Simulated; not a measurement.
# Amorphous P2O5: valence band and core levels

How wide do site differences make the core lines of amorphous P2O5?

Main program and level: unnamed code; DFT, PBEsol, plane-wave PAW, default files, scalar-relativistic.

Most raw output is cut from this account.

## (1) The starting structure

The cell holds 28 atoms: 8 P and 20 O. Cell: a = 7.429 Å, b = 7.429 Å, c = 7.429 Å, α = 90.0°, β = 90.0°, γ = 90.0°. How the cell was made: glass; density 2.3 g/cm³; hottest run set to 2200 K; random start, relaxed, three short dynamics runs, relaxed.

## (2) Relaxation

Random starting positions are first pushed apart, with loose settings.

input.yaml reads:

```yaml
crystal:
  lattice:
    - [7.4285031049, 0.0, 0.0]
    - [0.0, 7.4285031049, 0.0]
    - [0.0, 0.0, 7.4285031049]
  atoms:
    - { symbol: P, position: [0.9430561056, 0.5113275528, 0.9762437057] }
    - { symbol: P, position: [0.0808360239, 0.607355832, 0.3764865844] }
    - { symbol: P, position: [0.801901207, 0.1745278161, 0.8716352742] }
    - { symbol: P, position: [0.5439414008, 0.9022150797, 0.4771535238] }
    - { symbol: P, position: [0.4304962777, 0.7889467175, 0.9841529999] }
    - { symbol: P, position: [0.1776925858, 0.6088516168, 0.7048647456] }
    - { symbol: P, position: [0.4978675988, 0.493619834, 0.5002261893] }
    - { symbol: P, position: [0.1707298194, 0.2213516599, 0.9625074113] }
[... 16 atom lines left out ...]
    - { symbol: O, position: [0.2861330539, 0.5017994027, 0.8984547502] }
    - { symbol: O, position: [0.1129725553, 0.8969057816, 0.9697327317] }
    - { symbol: O, position: [0.084894457, 0.9398241869, 0.2414614868] }
    - { symbol: O, position: [0.9631421219, 0.2320746092, 0.5353848648] }
kpoints:
  mp_grid: { grid: [1, 1, 1] }
scf:
  occupations: { method: fermi_dirac, width: 0.1 }
  n_extra_bands: 20
hamiltonian:
  xc: pbesol
  pseudopotentials: { kind: paw }
output:
  forces: true
basis:
  ecutwfc: 320
relax:
  f_tol: 0.2
  max_steps: 25
```

Started as:

```sh
dft run input.yaml --threads 3 --pin off --max-ram 8192MiB --backend cpu --events-out ev --progress --plain --runs-dir out
```

Elapsed: 35 s, on 3 threads of Intel Xeon at 2.80GHz (Skylake/Cascade Lake), shared host; peak memory 0.41 GiB.

The run stopped without converging, so none of its numbers is a property of the system.

The program's message: “Error: geometry relaxation did not converge after 25 steps: max|allowed force component| = 9.69e-1 eV/Å (threshold 2.0e-1). Raise `relax.max_steps` over both its present limit and 25, loosen `relax.f_ …”

## (3) Dynamics at 2200 K

A short run with the thermostat set to 2200 K, starting from rest and too brief to equilibrate, lets the random network rearrange; the cutoff and mesh are cut down, since only a plausible structure is wanted. It starts from the last accepted geometry of the run before, which hadn't met its force target.

input.yaml reads:

```yaml
crystal:
  lattice:
    - [7.4285031049, 0.0, 0.0]
    - [0.0, 7.4285031049, 0.0]
    - [0.0, 0.0, 7.4285031049]
  atoms:
    - { symbol: P, position: [0.91858533, 0.49139079, 1.00771958] }
    - { symbol: P, position: [-0.09327168, 0.77618666, 0.31881686] }
    - { symbol: P, position: [0.75110004, 0.20388616, 0.88553924] }
    - { symbol: P, position: [0.53231249, 0.87418352, 0.40802137] }
    - { symbol: P, position: [0.45293378, 0.91967775, 0.9710978] }
    - { symbol: P, position: [0.26608766, 0.55473087, 0.58294638] }
    - { symbol: P, position: [0.59447185, 0.31565619, 0.53430361] }
    - { symbol: P, position: [0.19394863, 0.17556363, 1.0728545] }
[... 16 atom lines left out ...]
    - { symbol: O, position: [0.23574251, 0.57801362, 0.77525161] }
    - { symbol: O, position: [0.04103222, 1.01003727, 1.08234417] }
    - { symbol: O, position: [0.00939059, 0.95988033, 0.27350571] }
    - { symbol: O, position: [0.98891135, 0.37360932, 0.59400204] }
kpoints:
  mp_grid: { grid: [1, 1, 1] }
scf:
  occupations: { method: fermi_dirac, width: 0.1 }
  n_extra_bands: 20
hamiltonian:
  xc: pbesol
  pseudopotentials: { kind: paw }
output:
  forces: true
basis:
  ecutwfc: 320
md:
  timestep: 1.5
  n_steps: 150
  ensemble: nvt_langevin
  temperature: 2200
  seed: 0
```

The job ended after 3.8 min (3 threads; peak memory 0.43 GiB).

The trajectory, sampled:

| time (fs) | T (K) | potential (meV/atom) |
| --- | --- | --- |
| 0.0 | 0 | 0.0 |
| 15.0 | 574 | 14.6 |
| 30.0 | 907 | 4.2 |
| 45.0 | 1057 | 27.8 |
| 60.0 | 1036 | 70.5 |
| 75.0 | 1581 | 53.6 |
| 90.0 | 1941 | 14.7 |
| 105.0 | 2272 | 24.1 |
| 120.0 | 1777 | 78.2 |
| 135.0 | 2131 | 2.6 |
| 150.0 | 2783 | -16.9 |
| 165.0 | 2417 | 45.3 |
| 180.0 | 2523 | 28.1 |
| 195.0 | 2484 | 30.9 |
| 210.0 | 2262 | 75.1 |
| 225.0 | 2281 | 141.7 |

Mean square displacement at the end: P 0.77 Å², O 1.7 Å².

Positions (Å) and forces (eV/Å) at 225.0 fs:

```xyz
28
Lattice="7.429 0.000 0.000 0.000 7.429 0.000 0.000 0.000 7.429" Properties=species:S:1:pos:R:3:forces:R:3 pbc="T T T"
P     7.117    4.583    7.290   -3.055   -0.117   -0.905
P    -0.470    5.602    2.586    1.576    5.694    4.093
P     5.924    1.968    5.994    2.293   -0.080    0.225
P     4.175    6.503    2.080   -5.561   -0.264   -1.560
P     4.289    7.001    6.132   -2.747   -1.083    2.463
P     3.739    4.804    4.513   -3.223    3.718    1.160
P     4.563    1.924    3.004    1.883    0.352    3.484
P     1.433    1.965    6.872   -2.741    2.037   -1.544
O     6.397    5.533    6.416    1.486    0.460    0.787
O    -1.106    4.705    3.558    0.846   -0.263   -0.786
O     5.068    2.649    1.861    0.652   -0.174   -1.015
O     3.460    5.684    3.249   -0.951   -1.322   -3.318
O     5.316    8.053    6.632    0.115    2.142    2.114
O     2.648    2.475    6.266    1.562   -0.793   -1.627
O     0.712    3.554    7.107    3.060   -1.782   -0.613
O     5.794    3.308   -0.433   -1.031   -3.886   -2.666
O     7.596    5.159    1.277   -1.371   -3.253   -4.682
O     3.788    0.631    2.834   -0.695    0.684    0.029
O     4.363    3.523    3.978   -1.459   -0.917    1.636
O     5.580   -0.615    2.325    6.778   -1.323    0.111
O     1.408    2.434    3.699    0.092   -0.484   -0.482
O     4.659    6.409    4.813    2.991   -0.889   -0.007
O     5.578    1.339    4.513   -2.673    3.234   -2.679
O     1.307    1.136    0.602   -0.434   -1.359    1.598
O     2.592    5.298    5.423    1.892   -3.076   -0.699
O    -0.056    8.870    5.773    3.309    2.016    2.070
O     0.684    6.596    2.690   -1.322   -0.285    2.170
O     9.146    1.399    3.123   -1.273    1.011    0.642
```

The pair distribution g(r) has structure finer than the step of the table below, so its rows give means over 0.2 Å, whole bins alone (the curve runs from 0.0325 to 5.17 Å). Peaks (Å: height): O–O 2.37: 2.73, 2.50: 2.00, 2.96: 1.40, 3.87: 1.26, 4.26: 1.33, 4.71: 1.27, 5.04: 1.30; O–P 1.46: 8.61, 3.80: 2.28; P–P 2.96: 2.69, 3.09: 2.88, 3.35: 2.45, 3.93: 1.01, 4.39: 2.14, 4.71: 2.82, 4.84: 2.42.

From the last frames. The pair distribution g(r) by r; means over each step:

| r (Å) | O–O | O–P | P–P |
| --- | --- | --- | --- |
| 1.0 | 0 | 0 | 0 |
| 1.2 | 0.426 | 0 | 0 |
| 1.4 | 0.0951 | 3.37 | 0 |
| 1.6 | 0 | 5.51 | 0 |
| 1.8 | 0 | 2.26 | 0 |
| 2.0 | 0.136 | 0.381 | 0 |
| 2.2 | 1.13 | 0.00584 | 0 |
| 2.4 | 1.91 | 0.135 | 0 |
| 2.6 | 1.74 | 0.175 | 0.00162 |
| 2.8 | 1.30 | 0.500 | 1.27 |
| 3.0 | 0.989 | 0.432 | 2.48 |
| 3.2 | 0.765 | 0.528 | 1.76 |
| 3.4 | 0.753 | 1.15 | 0.949 |
| 3.6 | 0.651 | 1.28 | 0.262 |
| 3.8 | 0.838 | 1.75 | 0.638 |
| 4.0 | 1.06 | 1.36 | 0.835 |
| 4.2 | 1.01 | 0.847 | 0.504 |
| 4.4 | 1.06 | 1.13 | 1.18 |
| 4.6 | 1.08 | 0.891 | 0.932 |
| 4.8 | 0.925 | 0.894 | 2.00 |
| 5.0 | 1.16 | 1.05 | 0.793 |

Beyond half the shortest lattice vector, 3.7 Å, g(r) counts periodic images.

This step gave:

- free energy: -17115.0183 eV
- energy at zero smearing: -17114.8517 eV
- smearing term TS: 0.3334 eV
- Fermi energy: 3.308 eV
- symmetry operations: 1

## (4) Dynamics at 1210 K

A short run with the thermostat set to 1210 K, starting from rest and too brief to equilibrate, lets it settle further; the cutoff and mesh are cut down, since only a plausible structure is wanted.

input.yaml reads:

```yaml
crystal:
  lattice:
    - [7.4285031049, 0.0, 0.0]
    - [0.0, 7.4285031049, 0.0]
    - [0.0, 0.0, 7.4285031049]
  atoms:
    - { symbol: P, position: [0.9580465885, 0.6168847488, 0.9813366165] }
    - { symbol: P, position: [-0.0632153962, 0.7540782816, 0.3481305858] }
    - { symbol: P, position: [0.7974403226, 0.2648928974, 0.8069559528] }
    - { symbol: P, position: [0.5620294562, 0.8753577649, 0.2800511515] }
    - { symbol: P, position: [0.5773402565, 0.9424631636, 0.8254810085] }
    - { symbol: P, position: [0.5033941878, 0.6467300025, 0.6075478301] }
    - { symbol: P, position: [0.6143089621, 0.2589384892, 0.4043449456] }
    - { symbol: P, position: [0.1928514929, 0.2645443691, 0.925150207] }
[... 16 atom lines left out ...]
    - { symbol: O, position: [0.3488852439, 0.7132484214, 0.7300829542] }
    - { symbol: O, position: [-0.0075182586, 1.1940632185, 0.7771493072] }
    - { symbol: O, position: [0.092041774, 0.8879823088, 0.3621720417] }
    - { symbol: O, position: [1.231210842, 0.1883362474, 0.4204465869] }
kpoints:
  mp_grid: { grid: [1, 1, 1] }
scf:
  occupations: { method: fermi_dirac, width: 0.1 }
  n_extra_bands: 20
hamiltonian:
  xc: pbesol
  pseudopotentials: { kind: paw }
output:
  forces: true
basis:
  ecutwfc: 320
md:
  timestep: 1.5
  n_steps: 120
  ensemble: nvt_langevin
  temperature: 1210
  seed: 0
```

It took 3.5 min on 3 threads; peak memory 0.42 GiB.

Rows from the run:

| time (fs) | T (K) | potential (meV/atom) |
| --- | --- | --- |
| 0.0 | 0 | 0.0 |
| 12.0 | 1353 | -162.0 |
| 24.0 | 1579 | -201.1 |
| 36.0 | 1437 | -201.6 |
| 48.0 | 1671 | -226.2 |
| 60.0 | 1723 | -225.3 |
| 72.0 | 1579 | -192.8 |
| 84.0 | 1430 | -193.0 |
| 96.0 | 1511 | -215.2 |
| 108.0 | 1463 | -219.6 |
| 120.0 | 1375 | -225.4 |
| 132.0 | 1300 | -224.9 |
| 144.0 | 1288 | -234.1 |
| 156.0 | 1250 | -225.9 |
| 168.0 | 1422 | -220.4 |
| 180.0 | 1588 | -237.6 |

Mean square displacement at the end: P 0.29 Å², O 0.51 Å².

Positions (Å) and forces (eV/Å) at 180.0 fs:

```xyz
28
Lattice="7.429 0.000 0.000 0.000 7.429 0.000 0.000 0.000 7.429" Properties=species:S:1:pos:R:3:forces:R:3 pbc="T T T"
P     7.597    4.205    6.822   -0.282    4.134   -1.471
P    -0.070    5.682    2.366   -3.640   -2.536   -3.051
P     6.380    1.883    5.503    3.708    1.216    1.917
P     4.556    7.442    1.842    1.484   -0.432   -1.915
P     4.238    7.099    6.127    0.588    0.275   -1.224
P     3.699    5.395    4.019    2.114   -0.407   -2.756
P     4.583    2.527    3.086    2.878    4.890   -3.369
P     1.762    1.694    6.689   -3.303    2.429   -0.324
O     7.222    5.323    5.837    0.992   -2.461    2.351
O    -1.087    4.801    3.021    1.431    1.321   -0.595
O     4.784    2.816    1.618    0.255   -0.526    2.147
O     3.973    6.052    2.443   -0.809   -1.320    3.155
O     5.370    8.326    6.129   -1.041   -1.479   -0.052
O     2.813    1.564    5.702    3.861   -1.608   -1.645
O     1.527    3.403    6.556   -0.475   -2.367    0.095
O     6.373    3.093   -0.835    0.468   -1.608   -0.215
O     7.988    4.734    0.835   -2.308   -0.300    0.262
O     4.264    1.106    3.299   -1.271   -3.789    1.577
O     3.714    3.742    3.683    0.742    0.800    1.361
O     6.103   -0.287    1.494   -0.604   -0.704    1.760
O     1.571    2.031    3.322   -0.764    1.281   -2.024
O     4.929    6.159    4.879   -0.965    0.609    0.107
O     6.061    2.497    4.154   -1.883    0.171   -1.517
O     1.673    1.078    0.584   -0.307   -0.101   -0.531
O     2.535    5.572    4.854   -1.316    0.662    0.668
O     0.429    8.702    5.409   -2.253    0.991    1.830
O     1.226    6.237    2.538    2.038    1.996    1.460
O     8.563    2.697    2.363    0.665   -1.137    1.998
```

From the last frames. Table of pair distribution g(r) by r; read off at these points:

| r (Å) | O–O | O–P | P–P |
| --- | --- | --- | --- |
| 0.03 | 0 | 0 | 0 |
| 0.23 | 0 | 0 | 0 |
| 0.36 | 0 | 0 | 0 |
| 0.55 | 0 | 0 | 0 |
| 0.75 | 0 | 0 | 0 |
| 0.94 | 0 | 0 | 0 |
| 1.07 | 0 | 0 | 0 |
| 1.27 | 0.976 | 0 | 0 |
| 1.46 | 0 | 5.32 | 0 |
| 1.66 | 0 | 6.14 | 0 |
| 1.79 | 0 | 0.613 | 0 |
| 1.98 | 0 | 0.399 | 0 |
| 2.18 | 0 | 0.165 | 0 |
| 2.31 | 0.236 | 0.368 | 0 |
| 2.50 | 2.55 | 0 | 0 |
| 2.57 | 2.81 | 0.238 | 0 |
| 2.70 | 2.72 | 0.162 | 0 |
| 2.89 | 2.59 | 0.234 | 1.41 |
| 3.02 | 0.858 | 0.472 | 2.15 |
| 3.22 | 0.121 | 0.492 | 0.757 |
| 3.41 | 0.754 | 1.38 | 0.673 |
| 3.54 | 0.725 | 1.72 | 0 |
| 3.74 | 1.30 | 0.842 | 0 |
| 3.80 | 1.45 | 1.03 | 0 |
| 3.93 | 0.933 | 1.65 | 0 |
| 4.13 | 1.31 | 1.33 | 2.88 |
| 4.26 | 1.09 | 1.45 | 0.541 |
| 4.45 | 0.949 | 0.494 | 1.19 |
| 4.65 | 1.10 | 0.672 | 2.45 |
| 4.71 | 1.45 | 0.936 | 1.06 |
| 4.84 | 1.10 | 0.819 | 1.09 |
| 4.97 | 1.15 | 0.920 | 2.22 |
| 5.17 | 1.15 | 1.23 | 0.881 |

Beyond half the shortest lattice vector, 3.7 Å, g(r) counts periodic images.

Numbers from this step:

| Quantity | Value |
| --- | --- |
| free energy | -17121.6724 eV |
| energy at zero smearing | -17121.5212 eV |
| smearing term TS | 0.3025 eV |
| Fermi energy | 3.145 eV |

## (5) Dynamics at 300 K

A short run with the thermostat set to 300 K, starting from rest and too brief to equilibrate, lets it settle further; the cutoff and mesh are cut down, since only a plausible structure is wanted.

input.yaml reads:

```yaml
crystal:
  lattice:
    - [7.4285031049, 0.0, 0.0]
    - [0.0, 7.4285031049, 0.0]
    - [0.0, 0.0, 7.4285031049]
  atoms:
    - { symbol: P, position: [1.0227171488, 0.5661105735, 0.918379649] }
    - { symbol: P, position: [-0.0093816336, 0.7648905429, 0.3184781956] }
    - { symbol: P, position: [0.8588656785, 0.2535026045, 0.7408000233] }
    - { symbol: P, position: [0.6132839645, 1.0018678273, 0.2479388965] }
    - { symbol: P, position: [0.5704900052, 0.9555768795, 0.8248100325] }
    - { symbol: P, position: [0.4979141272, 0.7262733201, 0.5409955397] }
    - { symbol: P, position: [0.6169386189, 0.3401771216, 0.4153735188] }
    - { symbol: P, position: [0.2371726797, 0.2280410488, 0.900405456] }
[... 16 atom lines left out ...]
    - { symbol: O, position: [0.3412234285, 0.7500532615, 0.6534879364] }
    - { symbol: O, position: [0.0577293938, 1.1713832373, 0.728125684] }
    - { symbol: O, position: [0.1650172434, 0.839667041, 0.3416126775] }
    - { symbol: O, position: [1.152772917, 0.363021451, 0.31808395] }
kpoints:
  mp_grid: { grid: [1, 1, 1] }
scf:
  occupations: { method: fermi_dirac, width: 0.1 }
  n_extra_bands: 20
hamiltonian:
  xc: pbesol
  pseudopotentials: { kind: paw }
output:
  forces: true
basis:
  ecutwfc: 320
md:
  timestep: 1.5
  n_steps: 80
  ensemble: nvt_langevin
  temperature: 300
  seed: 0
```

The job ended after 2.3 min (3 threads; peak memory 0.42 GiB; 5.3 min of CPU time).

The trajectory, sampled:

| time (fs) | T (K) | potential (meV/atom) |
| --- | --- | --- |
| 0.0 | 0 | 0.0 |
| 7.5 | 529 | -64.5 |
| 16.5 | 657 | -84.6 |
| 24.0 | 707 | -95.8 |
| 31.5 | 621 | -92.6 |
| 40.5 | 590 | -94.2 |
| 48.0 | 682 | -101.8 |
| 55.5 | 647 | -107.1 |
| 64.5 | 487 | -92.1 |
| 72.0 | 499 | -97.1 |
| 79.5 | 420 | -86.7 |
| 88.5 | 489 | -101.8 |
| 96.0 | 387 | -99.9 |
| 103.5 | 508 | -117.0 |
| 112.5 | 555 | -121.0 |
| 120.0 | 497 | -124.2 |

Mean square displacement at the end: P 0.058 Å², O 0.15 Å².

Positions (Å) and forces (eV/Å) at 120.0 fs:

```xyz
28
Lattice="7.429 0.000 0.000 0.000 7.429 0.000 0.000 0.000 7.429" Properties=species:S:1:pos:R:3:forces:R:3 pbc="T T T"
P     7.647    4.245    6.700    0.490    0.230    1.147
P    -0.141    5.706    2.095   -2.213   -0.339   -0.450
P     6.495    1.951    5.442    0.767   -0.785   -1.433
P     4.535    7.283    1.818   -0.352   -0.141   -1.160
P     4.039    7.396    5.912    0.731    0.120    0.651
P     3.802    5.379    4.011   -3.381    0.194   -0.471
P     5.004    2.681    3.013   -0.012    0.505    1.870
P     1.760    1.595    6.427   -1.692    1.481    0.858
O     7.608    5.378    5.796   -0.015   -0.302   -0.192
O    -0.885    5.057    3.168   -0.407   -0.747    0.331
O     5.402    3.092    1.702   -0.056    0.185   -1.669
O     3.831    5.918    2.479    0.685    0.080    0.917
O     5.417    8.444    5.918   -0.927   -1.068    0.413
O     3.015    1.322    5.530   -0.167   -0.167   -0.461
O     1.599    3.253    6.664   -1.181   -0.450   -0.745
O     6.467    3.088   -0.984    0.946    1.340    1.200
O     7.229    4.622    0.732    0.847    0.141    0.505
O     4.270    1.343    3.186    0.538    0.036    0.352
O     4.268    3.866    3.948    0.166   -0.640   -0.214
O     6.045   -0.480    1.587    0.095   -0.314    0.048
O     1.772    2.280    3.117    3.205   -0.932    2.519
O     4.699    6.587    4.645    0.277   -0.156    0.073
O     6.323    2.584    4.048   -0.434   -1.009   -0.203
O     1.698    0.943    0.299    0.140   -0.440   -0.360
O     2.460    5.415    4.726    2.856    0.259   -0.988
O     0.466    8.649    5.384    0.351    1.040    0.882
O     1.057    6.470    2.268    1.861    0.812   -0.647
O     8.316    2.556    2.422   -3.117    1.065   -2.775
```

From the last frames. Pair distribution g(r) against r; read off at these points:

| r (Å) | O–O | O–P | P–P |
| --- | --- | --- | --- |
| 0.03 | 0 | 0 | 0 |
| 0.23 | 0 | 0 | 0 |
| 0.36 | 0 | 0 | 0 |
| 0.55 | 0 | 0 | 0 |
| 0.75 | 0 | 0 | 0 |
| 0.94 | 0 | 0 | 0 |
| 1.07 | 0 | 0 | 0 |
| 1.27 | 0.586 | 0 | 0 |
| 1.46 | 0 | 6.23 | 0 |
| 1.66 | 0 | 7.71 | 0 |
| 1.79 | 0 | 0.736 | 0 |
| 1.98 | 0 | 0 | 0 |
| 2.18 | 0 | 0 | 0 |
| 2.31 | 0.353 | 0 | 0 |
| 2.50 | 3.26 | 0 | 0 |
| 2.57 | 4.66 | 0 | 0 |
| 2.70 | 2.46 | 0.162 | 0 |
| 2.83 | 1.80 | 0.441 | 4.41 |
| 2.89 | 1.16 | 0.562 | 1.64 |
| 3.02 | 1.48 | 0.300 | 1.07 |
| 3.22 | 0.424 | 0.833 | 2.08 |
| 3.41 | 0.512 | 1.48 | 0.505 |
| 3.54 | 0.500 | 1.53 | 0 |
| 3.74 | 0.629 | 1.99 | 0 |
| 3.93 | 1.16 | 1.42 | 0.761 |
| 4.13 | 0.718 | 1.56 | 1.61 |
| 4.26 | 0.727 | 1.90 | 0 |
| 4.45 | 1.69 | 0.672 | 0 |
| 4.65 | 1.22 | 0.762 | 1.63 |
| 4.84 | 1.23 | 0.752 | 3.76 |
| 4.97 | 1.55 | 0.666 | 2.78 |
| 5.17 | 0.681 | 0.764 | 0.587 |

Beyond half the shortest lattice vector, 3.7 Å, g(r) counts periodic images.

Numbers from this step:

| Quantity | Value |
| --- | --- |
| free energy | -17125.1501 eV |
| energy at zero smearing | -17125.0119 eV |
| smearing term TS | 0.2764 eV |
| Fermi energy | 3.846 eV |

[end of part 1 of 3]

[Logs are printed without paths, hosts, clocks, repeated set-up lines and the standing remarks that a program may print on its own settings, such as how far it seeks lower states.]

[Hosts, paths, dates, database ids (printed as entryN), source tags and the programs' standing remarks are cut or masked in the printed files.]

[Maps of the electrostatic potential energy from the program leave out the sawtooth potential of an applied field or a dipole correction, so their vacuum need not be flat; work functions include it.]
